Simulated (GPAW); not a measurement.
Computed results, one entry a study.

```cif
data_znpd14
_symmetry_space_group_name_H-M 'P 1'
_symmetry_Int_Tables_number 1
_cell_length_a 9.0000
_cell_length_b 9.0000
_cell_length_c 37.5010
_cell_angle_alpha 90.000
_cell_angle_beta 90.000
_cell_angle_gamma 90.000
_cell_volume 3037.58
loop_
_atom_site_label
_atom_site_type_symbol
_atom_site_fract_x
_atom_site_fract_y
_atom_site_fract_z
_atom_site_occupancy
Pd1 Pd 0.50000 0.50000 0.03333 1
Pd2 Pd 0.50000 0.50000 0.10000 1
Pd3 Pd 0.50000 0.50000 0.16666 1
Pd4 Pd 0.50000 0.50000 0.23333 1
Pd5 Pd 0.50000 0.50000 0.29999 1
Pd6 Pd 0.50000 0.50000 0.36666 1
Pd7 Pd 0.50000 0.50000 0.43332 1
Zn8 Zn 0.50000 0.50000 0.50000 1
Pd9 Pd 0.50000 0.50000 0.56668 1
Pd10 Pd 0.50000 0.50000 0.63334 1
Pd11 Pd 0.50000 0.50000 0.70001 1
Pd12 Pd 0.50000 0.50000 0.76667 1
Pd13 Pd 0.50000 0.50000 0.83334 1
Pd14 Pd 0.50000 0.50000 0.90000 1
Pd15 Pd 0.50000 0.50000 0.96667 1
_calc_subject 'Ballistic transport through a Pd chain with one Zn atom in line, cheap and dear'
_calc_method 'GPAW LCAO, PAW setups; Landauer transmission from Green's functions with principal layers (ASE), zero bias (and 1 further level or step)'
_calc_program 'GPAW 26.7.0'
_calc_settings_of_one_run 'DZP basis, PBE, grid spacing 0.2 Å, smearing width 0.1 eV, energies (-3, 3, 0.075) eV, broadening 0.0001 eV, 1×1×2 SCF mesh, 9 k-points along the leads, period 12.5 Å, temperature 300 K, bias (0.1, 0.2, 0.5, 1, 1.5, 2) V'
_calc_cost '6 runs, 33 min in all on 1 thread of Arm Neoverse N1, shared host (the runs of this entry)'
_calc_notes 'The geometry was built from estimated bond lengths and not relaxed, so the numbers describe this model structure. The run had no spin polarisation, so a magnetic state, which chains and small molecules with open shells often have, wasn’t tested. The currents use the zero-bias T(E) throughout, which holds only while the bias is small against the distance to the nearest feature.'
_calc_conductance '1.12 G₀'
_calc_transmission_at_the_fermi_level_mean_of_the_spins '1.14'
_calc_open_channels_of_the_lead_there '4'
```

[Logs are printed without paths, hosts, clocks, repeated set-up lines and the standing remarks that a program may print on its own settings, such as how far it seeks lower states.]

[Hosts, paths, dates, database ids (printed as entryN), source tags and the programs' standing remarks are cut or masked in the printed files.]
